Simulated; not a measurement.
## IrCl2 (1T sheet): Hubbard U and Hund's J by constrained RPA

Wanted: the parameters of a Hubbard-Kanamori model for IrCl2 (1T sheet).

Calculated with an electronic-structure code; non-magnetic LDA, then constrained RPA, plane waves, PAW.

### Step 1. Set-up

The cell holds 3 atoms: 1 Ir and 2 Cl. Cell: a = 3.625 Å, b = 3.625 Å, c = 30.112 Å, α = 90.0°, β = 90.0°, γ = 120.0°. Vacuum lies along c.

Coordinates:

```cif
data_structure
_symmetry_space_group_name_H-M 'P 1'
_symmetry_Int_Tables_number 1
_cell_length_a 3.6245
_cell_length_b 3.6245
_cell_length_c 30.1118
_cell_angle_alpha 90.000
_cell_angle_beta 90.000
_cell_angle_gamma 120.000
_cell_volume 342.58
loop_
_atom_site_label
_atom_site_type_symbol
_atom_site_fract_x
_atom_site_fract_y
_atom_site_fract_z
_atom_site_occupancy
Ir1 Ir 0.00000 0.00000 0.31808 1
Cl2 Cl 0.33333 0.66667 0.35687 1
Cl3 Cl 0.66667 0.33333 0.27929 1
```

The structure was relaxed with LDA. The structure was generated from a model, not taken from a measurement. The runs that relaxed it are not among those shown. The program's search for lower electronic states was switched off, so nothing shows that the state found is the lowest. Spin-orbit coupling is left out unless a step names it. The default PAW set here is soft_2. Its files were made with PBE. The Coulomb interaction is cut off across the vacuum.

### Step 2. LDA bands and orbital weights

This step: DFT, LDA, plane waves, PAW.

input.yaml reads:

```yaml
crystal:
  lattice:
    - [0.0, 2.56290974, 2.56290974]
    - [2.56290974, -2.56290974, 0.0]
    - [17.38503569, 17.38503569, -17.38503569]
  atoms:
    - { symbol: Ir, position: [0.0, 0.0, 0.3180797022] }
    - { symbol: Cl, position: [0.3333333333, 0.6666666667, 0.3568717221] }
    - { symbol: Cl, position: [0.6666666667, 0.3333333333, 0.2792876823] }
  periodic: [true, true, false]
kpoints:
  mp_grid: { grid: [6, 6, 1] }
  band_path:
    path:
      - [0.0, 0.0, 0.0]
      - [0.5, 0.0, 0.0]
      - [0.33333333, 0.33333333, 0.0]
      - [0.0, 0.0, 0.0]
    npoints: 10
hamiltonian:
  xc: lda
scf:
  occupations: { method: gaussian, width: 0.08 }
  n_extra_bands: 19
  max_iter: 150
  lower_state_search: "off"
output:
  eigenvalues: true
  forces: true
  stress: true
  fatbands: true
  write_density: true
  write_potential: true
  elf: true
  volumetric_format: npy
```

Run with:

```bash
> dft run input.yaml --threads 8 --pin off --max-ram 14745MiB --backend cpu --events-out ev --progress --plain --runs-dir out
```

Numbers of over 12 decimals in the logs are rounded to 6 here.

What it wrote:

```text
scf.n_extra_bands = 19 over 16 filled bands (N_el = 31.0): the run solves 35 bands
Engine: dft, aarch64-unknown-linux-gnu
Pseudopotentials: kind: paw
Pseudopotential: Ir, paw, valence charge 17, recommended cutoff 420 eV (normal), Ir.paw
Pseudopotential: Cl, paw, valence charge 7, recommended cutoff 420 eV (normal), Cl.paw
Functional definition: SPW92
  exchange = slater_x
  correlation = pw_c
Crystal: 3 atoms, lattice volume = 342.581 Å³
Basis set: ecut = 420 eV, 6593 PW (Γ)
Bands: 35, of which v1, the nominal top of the filled ones, is band 16 counted from 1 (15 counted from 0)
Symmetry: 12 space group operations
Space group: P-3m1 (ITA 164), of the structure as read, at distance tolerance 7.0e-5 Å
k-points: 7 of 36
Non-local potential: Ir, projectors of the file, l = 0: 3, l = 1: 2, l = 2: 2, l = 3: 1
Non-local potential: Cl, projectors of the file, l = 0: 2, l = 1: 2, l = 2: 2
PAW form: soft (Blöchl's): semilocal exchange-correlation on the pseudo side does not see the compensation charge
PAW frozen core: Ir, regenerated for the run's functional, and the local potential with it (the file was generated under x = pbe(κ = 0.804, μ = 0.219515), c = pbe(β = 0.066725))
PAW frozen core: Cl, regenerated for the run's functional, and the local potential with it (the file was generated under x = pbe(κ = 0.804, μ = 0.219515), c = pbe(β = 0.066725))
PAW one-centre angular grid: Ir, 590 points (default); XC on 64 Gauss nodes
PAW one-centre angular grid: Cl, 110 points (default); XC on 64 Gauss nodes
Initial density: superposition of atomic densities (neutral atoms: chi_scale 0, normalization atom), corrected by the library's trained network
Initial wavefunctions: pseudopotential atomic-orbital guess
Functional: x = slater, c = lda
SCF iter   1: F=—  HF=-13751.008293 eV  |F-HF|=—  |Δ(HF+E_count)|=         —  Δρ=4.02e-3  dr2=2.87e-2  ethr=1.77e-3  ⟨swp⟩=11.3  Hψ=1883  notcnv=0  defer=55
preconditioner: auto → LDOS  [metal: Δε(μ)=0.070 eV  Ē_g=14.394 eV  σ=0.080 eV  W_gap=0.45  n_scr=16 (ndim 8)  ℏωp=9.6 eV  f_vac=0.804  D(μ)=6.39/eV (n_scr^D=16)  β→1.0]
SCF iter   2: F=—  HF=-13751.005493 eV  |F-HF|=—  |Δ(HF+E_count)|=   2.80e-3  Δρ=2.21e-3  dr2=1.33e-2  ethr=9.25e-5  ⟨swp⟩=3.0  Hψ=523  notcnv=0  defer=86
SCF iter   3: F=—  HF=-13751.001329 eV  |F-HF|=—  |Δ(HF+E_count)|=   4.16e-3  Δρ=4.80e-4  dr2=8.58e-4  ethr=4.28e-5  ⟨swp⟩=3.3  Hψ=373  notcnv=0  defer=86
SCF iter   4: F=—  HF=-13751.001267 eV  |F-HF|=—  |Δ(HF+E_count)|=   6.14e-5  Δρ=1.98e-4  dr2=2.06e-4  ethr=2.77e-6  ⟨swp⟩=3.1  Hψ=276  notcnv=0  defer=86
SCF iter   5: F=—  HF=-13751.001244 eV  |F-HF|=—  |Δ(HF+E_count)|=   2.35e-5  Δρ=9.89e-5  dr2=6.37e-5  ethr=6.64e-7  ⟨swp⟩=2.7  Hψ=294  notcnv=0  defer=86
SCF iter   6: F=—  HF=-13751.001354 eV  |F-HF|=—  |Δ(HF+E_count)|=   1.10e-4  Δρ=7.07e-5  dr2=3.71e-5  ethr=2.05e-7  ⟨swp⟩=1.7  Hψ=257  notcnv=0  defer=86
SCF iter   7: F=—  HF=-13751.001356 eV  |F-HF|=—  |Δ(HF+E_count)|=   2.14e-6  Δρ=4.45e-5  dr2=1.00e-5  ethr=1.20e-7  ⟨swp⟩=2.1  Hψ=239  notcnv=0  defer=86
SCF iter   8: F=—  HF=-13751.001360 eV  |F-HF|=—  |Δ(HF+E_count)|=   4.06e-6  Δρ=1.85e-5  dr2=1.69e-6  ethr=3.23e-8  ⟨swp⟩=2.6  Hψ=232  notcnv=0  defer=86
SCF iter   9: F=—  HF=-13751.001361 eV  |F-HF|=—  |Δ(HF+E_count)|=   1.20e-6  Δρ=6.32e-6  dr2=1.01e-7  ethr=5.45e-9  ⟨swp⟩=3.6  Hψ=328  notcnv=0  defer=86
SCF iter  10: F=-13751.001361 eV  HF=-13751.001361 eV  |F-HF|=6.06e-9  |Δ(HF+E_count)|=   1.14e-7  Δρ=1.76e-6  dr2=1.24e-8  ethr=3.23e-10  ⟨swp⟩=29.7  Hψ=2903  notcnv=0
SCF 1 converged in 10 iterations: F = -13751.001361 eV  dr2 = 1.24e-8
  greatest PAW one-centre occupation: 1.000 electrons in one spin orbital (limit 2), on the Ir atom at site 0 (counted from 0), in its partial waves of l = 0
NSCF: frozen V_eff on 31 k-points
WARN: The output density's exchange-correlation potential varies sharply where the density is thin. Do not read a vacuum level from v_tot or v_xc, or from such a field of the output density. On a cell that repeats whose density bears no net charge and no dipole along the vacuum's axis use v_es (v_loc + v_h of the components); under efield.dipole_correction with no amplitude use v_es + v_field, which holds any externa [...]
SCF converged after 10 iterations
Free energy (F): -13751.001361 eV
Harris-Foulkes:  -13751.001361 eV  (|F-HF|=6.06e-9)
Internal energy: -13750.977442 eV  (E = F + TS)
E sigma→0 (E₀):  -13750.989402 eV
Entropy (-TS):   -0.023919 eV (-7.973 meV/atom)
Fermi energy:    -4.291028 eV
--- Per-component energies (eV) ---
  E_band       = -782.335565
  E_kinetic    = 950.377023
  E_local      = -51563.075143  (includes V_loc(G=0)·N_el)
  E_nonlocal   = 142.471706
  E_hartree    = 25232.485852
  E_xc         = -477.027701
  E_vxc        = -541.190132  (∫ρ·V_xc dr)
  E_paw        = -10204.618377  (= ΣΔE_a)
  E_vpaw       = -235.891548  (= ΣTr[D̂ρ^β])
  E_aug_tail   = 0.000261  (compensation charges beyond the density's cutoff)
  E_ewald      = 22167.616352
  E_core_change = 0.792586  (= ΣΔE_core)
  E_smearing   = -0.023919  (= −TS)
  E_closure    = -0.000000  (closes the sum)
  Σ components = -13751.001361   (vs F -13751.001361, Δ=0.00e0)
--- Forces (eV/Å), atoms counted from 1 ---
  atom   1  Ir     0.00000000     0.00000000     0.00000000
  atom   2  Cl     0.02113758     0.02113758    -0.02113758
  atom   3  Cl    -0.02113758    -0.02113758     0.02113758
  max |Σ_I F_I| component: 1.04e-17 eV/Å
--- 2D stress c σ (N/m, compression-positive) ---
       -0.050435       0.025217      -0.025217
        0.025217      -0.050435      -0.025217
       -0.025217      -0.025217      -0.050435
  P = ½ c Tr σ = -0.0757 N/m
--- Band table (eV; the first three rows and the last of 7) ---
  k-point 0: bands = [... 12 lower, -7.4701, -7.4701, -6.1747, -3.5688, -3.5688, -2.0534, -0.9406 (-0.9406°), -0.4833 (-0.4848°), ... 15 higher]
  k-point 1: bands = [... 12 lower, -7.2073, -6.8880, -5.9374, -4.3321, -3.8286, -1.2457 (-1.2457°), -0.2697 (-0.2701°), 0.1836 (0.1796°), ... 15 higher]
  k-point 2: bands = [... 12 lower, -7.1651, -6.5315, -6.1842, -4.3400, -3.8823, -0.7450, 0.1869 (0.1869°), 1.0335 (1.0330°), ... 15 higher]
  k-point 6: bands = [... 12 lower, -7.0645, -6.2316, -6.2316, -4.1914, -4.1914, 0.1074, 2.1745, 2.4494, ... 15 higher]
  ° read free of the cell's end (the report's vacuum.weakly_bound_levels)
  °? not known for the slab's own: over its row's bound_up_to_ev there, or no deeper under its free states than its continued_xc_part_ev in size
```

It took 3.9 s on 8 threads of Arm Neoverse V2, shared host; peak memory 0.73 GiB; 25 s of CPU time.

Reading the cycles: dr2 is the Hartree energy of the density residual (eV), the measure of convergence; HF is the Harris–Foulkes estimate of the energy, which meets the free energy F at convergence.

Electronic bands along the path, in eV, zero at the Fermi level:

```
  point  band 12  band 13  band 14  band 15  band 16  band 17  band 18  band 19
      Γ    -4.76    -3.18    -3.18    -1.88     0.72     0.72     2.24     3.35
halfway    -4.56    -2.87    -2.31    -1.66    -0.24     0.36     3.77     3.94
      M    -5.26    -2.90    -2.36    -2.33     0.46     0.60     3.52     4.29
halfway    -5.42    -2.68    -2.20    -2.16     0.23     0.34     3.93     5.21
      K    -5.86    -2.77    -1.94    -1.94     0.10     0.10     4.40     6.47
halfway    -4.59    -2.66    -2.21    -1.82    -0.08     0.01     4.11     4.63
      Γ    -4.76    -3.18    -3.18    -1.88     0.72     0.72     2.24     3.35
```

Of the projections kept (Ir 5d, Cl 3p), the largest for each band there; the rest of the weight can lie on other orbitals:

```
point     band 12     band 13     band 14     band 15     band 16     band 17     band 18     band 19
    Γ  Cl 3p 0.99  Ir 5d 0.98  Ir 5d 0.98  Ir 5d 0.71  Ir 5d 0.53  Ir 5d 0.53  Cl 3p 0.12           -
    M  Cl 3p 0.99  Ir 5d 0.80  Ir 5d 0.94  Ir 5d 0.99  Ir 5d 0.64  Ir 5d 0.56  Cl 3p 0.21  Cl 3p 0.01
    K  Cl 3p 0.98  Ir 5d 0.98  Ir 5d 0.82  Ir 5d 0.82  Ir 5d 0.61  Ir 5d 0.61  Cl 3p 0.24           -
    Γ  Cl 3p 0.99  Ir 5d 0.98  Ir 5d 0.98  Ir 5d 0.71  Ir 5d 0.53  Ir 5d 0.53  Cl 3p 0.12           -
```

ELF in the ca plane at fractional y = 0.000, with atoms of Ir within 0.2 Å of it. It is the smooth field of the valence electrons, not physical close to the nuclei.

Ten even steps from '0' (0.00) to '9' (0.69), each cell a mean:
```
00000000000000000002468889742100000000000000
00000000000000000012334785332100000000000000
00000000000000000134543343455320000000000000
00000000000000001368875223788742000000000000
00000000000000001479985214799852000000000000
00000000000000001246764223577531000000000000
00000000000000000013333564333210000000000000
00000000000000000001346997532100000000000000
00000000000000000002479869853100000000000000
```
Columns run along c (16.0 Å, from fractional 0.03 to 0.56 of the cell), rows up along a (3.6 Å). Atoms in or near the plane, at fractional coordinates: Ir at (0.32, 0.00).

Valence density in the ca plane at fractional y = 0.000, with atoms of Ir within 0.2 Å of it. It is the smooth field of the valence electrons, not physical close to the nuclei.

Ten steps, logarithmic in the rise over the least value, from '0' (0.0 e/Å³) to '9' (8.9 e/Å³), each cell a mean:
```
00000000000000000001258998631000000000000000
00000000000000000001235776421000000000000000
00000000000000000011233443322100000000000000
00000000000000000012333223332100000000000000
00000000000000000012333222333210000000000000
00000000000000000012333333332100000000000000
00000000000000000001234564321100000000000000
00000000000000000001247897531000000000000000
00000000000000000001258999631000000000000000
```
Columns run along c (16.0 Å, from fractional 0.03 to 0.56 of the cell), rows up along a (3.6 Å). Atoms in or near the plane, at fractional coordinates: Ir at (0.32, 0.00).

### Step 3. Constrained RPA: Ir eg, bands v1 to c1, 6×6×1 mesh, medium accuracy

Constrained RPA screens the interaction with every transition except those inside the target bands, which a later many-body model would treat itself.

This step: constrained RPA on LDA, plane waves, PAW.

input.yaml, the sections that differ from step 2:

```yaml
kpoints:
  mp_grid: { grid: [6, 6, 1] }
output:
  crpa:
    kmesh: [6, 6, 1]
    target_bands: [v1, c1]
    projections: [{ species: Ir, l: d, shell: 5, orbitals: [dz2, dx2-y2] }]
  local_orbitals:
    kmesh: [12, 12, 1]
    orbitals: [{ species: Ir, l: d, shell: 5, orbitals: [dz2, dx2-y2] }]
    window: { bands: [v1, c1] }
    seedname: lo
# crystal, hamiltonian, scf: as in step 2
```

What it wrote:

```text
[...]
Crystal: 3 atoms, lattice volume = 342.581 Å³
Basis set: ecut = 420 eV, 6593 PW (Γ)
Bands: 35, of which v1, the nominal top of the filled ones, is band 16 counted from 1 (15 counted from 0)
Symmetry: 12 space group operations
[...]
k-points: 7 of 36
[...]
SCF iter   1: F=—  HF=-13751.008411 eV  |F-HF|=—  |Δ(HF+E_count)|=         —  Δρ=4.02e-3  dr2=2.87e-2  ethr=1.77e-3  ⟨swp⟩=11.3  Hψ=1883  notcnv=0  defer=55
[...]
SCF iter  10: F=-13751.001361 eV  HF=-13751.001361 eV  |F-HF|=6.25e-9  |Δ(HF+E_count)|=   1.20e-7  Δρ=1.78e-6  dr2=1.27e-8  ethr=3.23e-10  ⟨swp⟩=19.0  Hψ=1944  notcnv=0
SCF 1 converged in 10 iterations: F = -13751.001361 eV  dr2 = 1.27e-8
[...]
NSCF: frozen V_eff on 22 k-points
[...]
cRPA screening: q 1/36
cRPA screening: q 2/36
cRPA screening: q 8/36 (q-point 3)
cRPA screening: q 14/36 (q-point 4)
cRPA screening: q 17/36 (q-point 8)
cRPA screening: q 23/36 (q-point 9)
cRPA screening: q 35/36 (q-point 15)
SCF converged after 10 iterations
Free energy (F): -13751.001361 eV
[...]
Internal energy: -13750.977442 eV  (E = F + TS)
E sigma→0 (E₀):  -13750.989402 eV
Entropy (-TS):   -0.023919 eV (-7.973 meV/atom)
Fermi energy:    -4.291030 eV
[...]
--- Band table (eV; the first three rows and the last of 7) ---
  k-point 0: bands = [... 12 lower, -7.4701, -7.4701, -6.1747, -3.5688, -3.5688, -2.0534, -0.9406, -0.4833, ... 15 higher]
  k-point 1: bands = [... 12 lower, -7.2073, -6.8880, -5.9374, -4.3321, -3.8286, -1.2457, -0.2697, 0.1836, ... 15 higher]
  k-point 2: bands = [... 12 lower, -7.1651, -6.5315, -6.1842, -4.3400, -3.8823, -0.7450, 0.1869, 1.0335, ... 15 higher]
  k-point 6: bands = [... 12 lower, -7.0645, -6.2316, -6.2316, -4.1914, -4.1914, 0.1074, 2.1745, 2.4494, ... 15 higher]
  the weakly bound empty levels are not read free of the cell's end (no_gap_told)
--- cRPA (band scheme, projected local orbitals): target bands 16..17 (1-based), 2 Wannier function(s), 6×6×1 mesh, 34 bands' worth read of 39 solved, ecut_chi 136.0 eV, v(q+G=0) probe_charge, pair densities all_electron ---
  χ-basis size per q: N_G = 1212..1264
  window electrons = 1.0000, filled by tetrahedron_uncorrected; constrained ε̄⁻¹(q = 0, 0) head = 0.633822; min gauge Gram eig = 0.4628
  Kanamori averages over each shell's own Wannier functions (sites counted from 0, functions from 1):
    Site 0, 5D, 2 of 5 d orbitals (Wannier functions 1, 2; wannier90's mr 1, 4):
      screened: U = 2.6558 eV, U' = 2.1551 eV, J = 0.2504 eV
      screened, to within: U = 8.8e-3 eV, U' = 8.8e-3 eV, J = 5.6e-4 eV
      bare: V = 9.3002 eV, V' = 8.4318 eV, J = 0.4342 eV
  Hermiticity witness max|P − P†| over intra, direct and exchange elements: 1.78e-15 eV (screened), 2.76e-17 eV (bare)
  Reality witness max|Im| over intra, direct and exchange elements: 2.25e-16 eV (screened), 3.61e-17 eV (bare)
```

Elapsed: 48 s, on 8 threads; peak memory 2.6 GiB; 5.8 min of CPU time.

Numbers from this step:

```yaml
u: 2.656 eV
u_prime_inter_orbital: 2.155 eV
j: 0.2504 eV
bare_v: 9.300 eV
bare_j: 0.4342 eV
stated_bound_on_u: 0.008732 eV
u_over_bare_v: 0.2856
electrons_in_the_window: 1.0000
head_of_the_constrained_inverse_dielectric_matrix: 0.6338
least_eigenvalue_of_the_projection_s_overlap: 0.4628
target_functions: 2
bands_in_the_sums: 34
r_m_s_miss_of_the_model_bands: 3.22e-4 eV
width_of_the_target_bands: 0.9653 eV
weight_of_the_projected_orbitals_in_the_window: 0.5832
```

On the Ir eg shell, screening brings the on-site interaction from 9.3 eV down to U = 2.66 eV.

Kanamori averages over each shell's functions. Crpa shells, by row:

```
site  element  shell  orbitals  U (eV)  U' (eV)  J (eV)  bare V (eV)  bare V' (eV)  bare J (eV)  bound on U (eV)
   1       Ir     5D         2   2.656    2.155  0.2504          9.3         8.432       0.4342         0.008732
```

Density-density elements U_iijj, eV. U matrix, by row:

```
   orbital  Ir1 dz2  Ir1 dx2-y2
   Ir1 dz2    2.656       2.155
Ir1 dx2-y2    2.155       2.656
```

Exchange elements U_ijji, eV. J matrix, by row:

```
   orbital  Ir1 dz2  Ir1 dx2-y2
   Ir1 dz2        -        0.25
Ir1 dx2-y2     0.25           -
```

Projected local orbitals of the target window. The electronic bands at the labelled points (eV, zero at the Fermi level; # counts the bands kept):

```
  point     #1    #2
      Γ   0.72  0.72
halfway  -0.24  0.36
      M   0.46  0.60
halfway   0.23  0.34
      K   0.10  0.10
halfway  -0.08  0.01
      Γ   0.72  0.72
```

The same for Kohn-Sham, solved directly:

```
point    #1    #2
    Γ  0.72  0.72
    M  0.46  0.60
    K  0.10  0.10
    Γ  0.72  0.72
```

The first set of electronic bands as a text plot (rows in eV):

```
    0.7 |***                                                    *
    0.7 |                                                    ***
    0.6 | ****
    0.6 |                 *****                              ***
    0.5 |                                                  **
    0.5 |     **        **     *
    0.5 |                   ****
    0.4 |       **    **        **
    0.4 |           **    **      *
    0.3 |   **    **               *                     **
    0.3 |                         * *
    0.3 |                                    **            **
    0.2 |               **         * *         ***
    0.2 |                             **   **
    0.1 |                           *   *             ***
    0.1 |                            *   **
    0.1 |     **                      ***  **     **
    0.0 |             **                            **
    0.0 |                                    *****       **
   -0.1 |                                         **
   -0.1 |                                           **
   -0.1 |                                             ***
   -0.2 |       **  **
   -0.2 |         **
         Γ                   M           K                      Γ
```

Onsite levels, by row:

```
   orbital  level less Fermi level (eV)
   Ir1 dz2                       0.1992
Ir1 dx2-y2                       0.1992
```

Largest distinct elements between sites. Hoppings, by row:

```
      from          to     cell  distance (Å)   t (eV)
Ir1 dx2-y2  Ir1 dx2-y2   0 -2 0         7.249   0.1178
   Ir1 dz2     Ir1 dz2   -2 0 0         7.249   0.0904
Ir1 dx2-y2     Ir1 dz2  -2 -2 0         7.249  -0.0475
Ir1 dx2-y2  Ir1 dx2-y2    2 2 0         7.249   0.0355
Ir1 dx2-y2  Ir1 dx2-y2   0 -1 0         3.625   0.0236
   Ir1 dz2     Ir1 dz2    2 1 0         6.278   0.0236
   Ir1 dz2     Ir1 dz2    0 1 0         3.625  -0.0223
Ir1 dx2-y2     Ir1 dz2    1 1 0         3.625  -0.0199
Ir1 dx2-y2  Ir1 dx2-y2   1 -1 0         6.278   0.0195
   Ir1 dz2     Ir1 dz2  -1 -1 0         3.625   0.0122
   Ir1 dz2     Ir1 dz2    1 2 0         6.278   0.0112
Ir1 dx2-y2  Ir1 dx2-y2    1 1 0         3.625  -0.0108
```

(Continued in part 2 of 2.)

[Paths, hosts, dates, memory and timing lines, banners, echoed tables and standing remarks are left out of the program output.]

[Logs are printed without paths, hosts, clocks, repeated set-up lines and the standing remarks that a program may print on its own settings, such as how far it seeks lower states.]

[Runs of the session that timed out or met a known fault of the program may be left out.]

[Hosts, paths, dates, database ids (printed as entryN), source tags and the programs' standing remarks are cut or masked in the printed files.]
